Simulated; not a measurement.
Records of electronic-structure calculations.

```
Gap series from Li(100) / 3.5 Å vacuum / Li(100)
1.0
     3.51000    0.00000    0.00000
     0.00000    3.51000    0.00000
     0.00000    0.00000   63.13000
Li
28
Direct
  0.00000 0.00000 0.11088
  0.50000 0.50000 0.13868
  0.00000 0.00000 0.16648
  0.50000 0.50000 0.19428
  0.00000 0.00000 0.22208
  0.50000 0.50000 0.24988
  0.00000 0.00000 0.27768
  0.50000 0.50000 0.30548
  0.00000 0.00000 0.33328
  0.50000 0.50000 0.36108
  0.00000 0.00000 0.38888
  0.50000 0.50000 0.41668
  0.00000 0.00000 0.44448
  0.50000 0.50000 0.47228
  0.50000 0.50000 0.52772
  0.00000 0.00000 0.55552
  0.50000 0.50000 0.58332
  0.00000 0.00000 0.61112
  0.50000 0.50000 0.63892
  0.00000 0.00000 0.66672
  0.50000 0.50000 0.69452
  0.00000 0.00000 0.72232
  0.50000 0.50000 0.75012
  0.00000 0.00000 0.77792
  0.50000 0.50000 0.80572
  0.00000 0.00000 0.83352
  0.50000 0.50000 0.86132
  0.00000 0.00000 0.88912
# method: plane-wave DFT, PBE, PAW files; density and current solved under bias between two reservoirs (Landauer), atoms on ideal sites
# program: unnamed code
# settings of one run: cutoff 420 eV, 6×6×1 k-mesh, Fermi-Dirac occupations, smearing width 0.1 eV, left face Li(100), right face Li(100), gap width 3.5 A, plane to plane
# cost: 4 runs, 17 min in all on 8 threads of Arm Neoverse V1, shared host (the runs of this entry)
# notes: The program’s warnings: xc potential rough in thin density. On every other k-point the current at 4.5 Å differs by up to 1.3 % (at 0.5 V), a sign, though no proof, that the mesh serves.
# I/V at 0.25 V, gap 3.5 Å: 0.6707 G0 per cell
# I/V at 0.25 V, gap 4.5 Å: 0.3690 G0 per cell
# I/V at 0.25 V, gap 5.5 Å: 0.1501 G0 per cell
# I/V at 0.25 V, gap 6.5 Å: 0.03925 G0 per cell
# decay constant β over all gaps: 0.941 Å⁻¹
# decay constant β between the two widest gaps: 1.34 Å⁻¹
# apparent barrier ħ²β²/8m from the widest gaps: 1.71 eV
```

[Logs are printed without paths, hosts, clocks, repeated set-up lines and the standing remarks that a program may print on its own settings, such as how far it seeks lower states.]

[Hosts, paths, dates, database ids (printed as entryN), source tags and the programs' standing remarks are cut or masked in the printed files.]
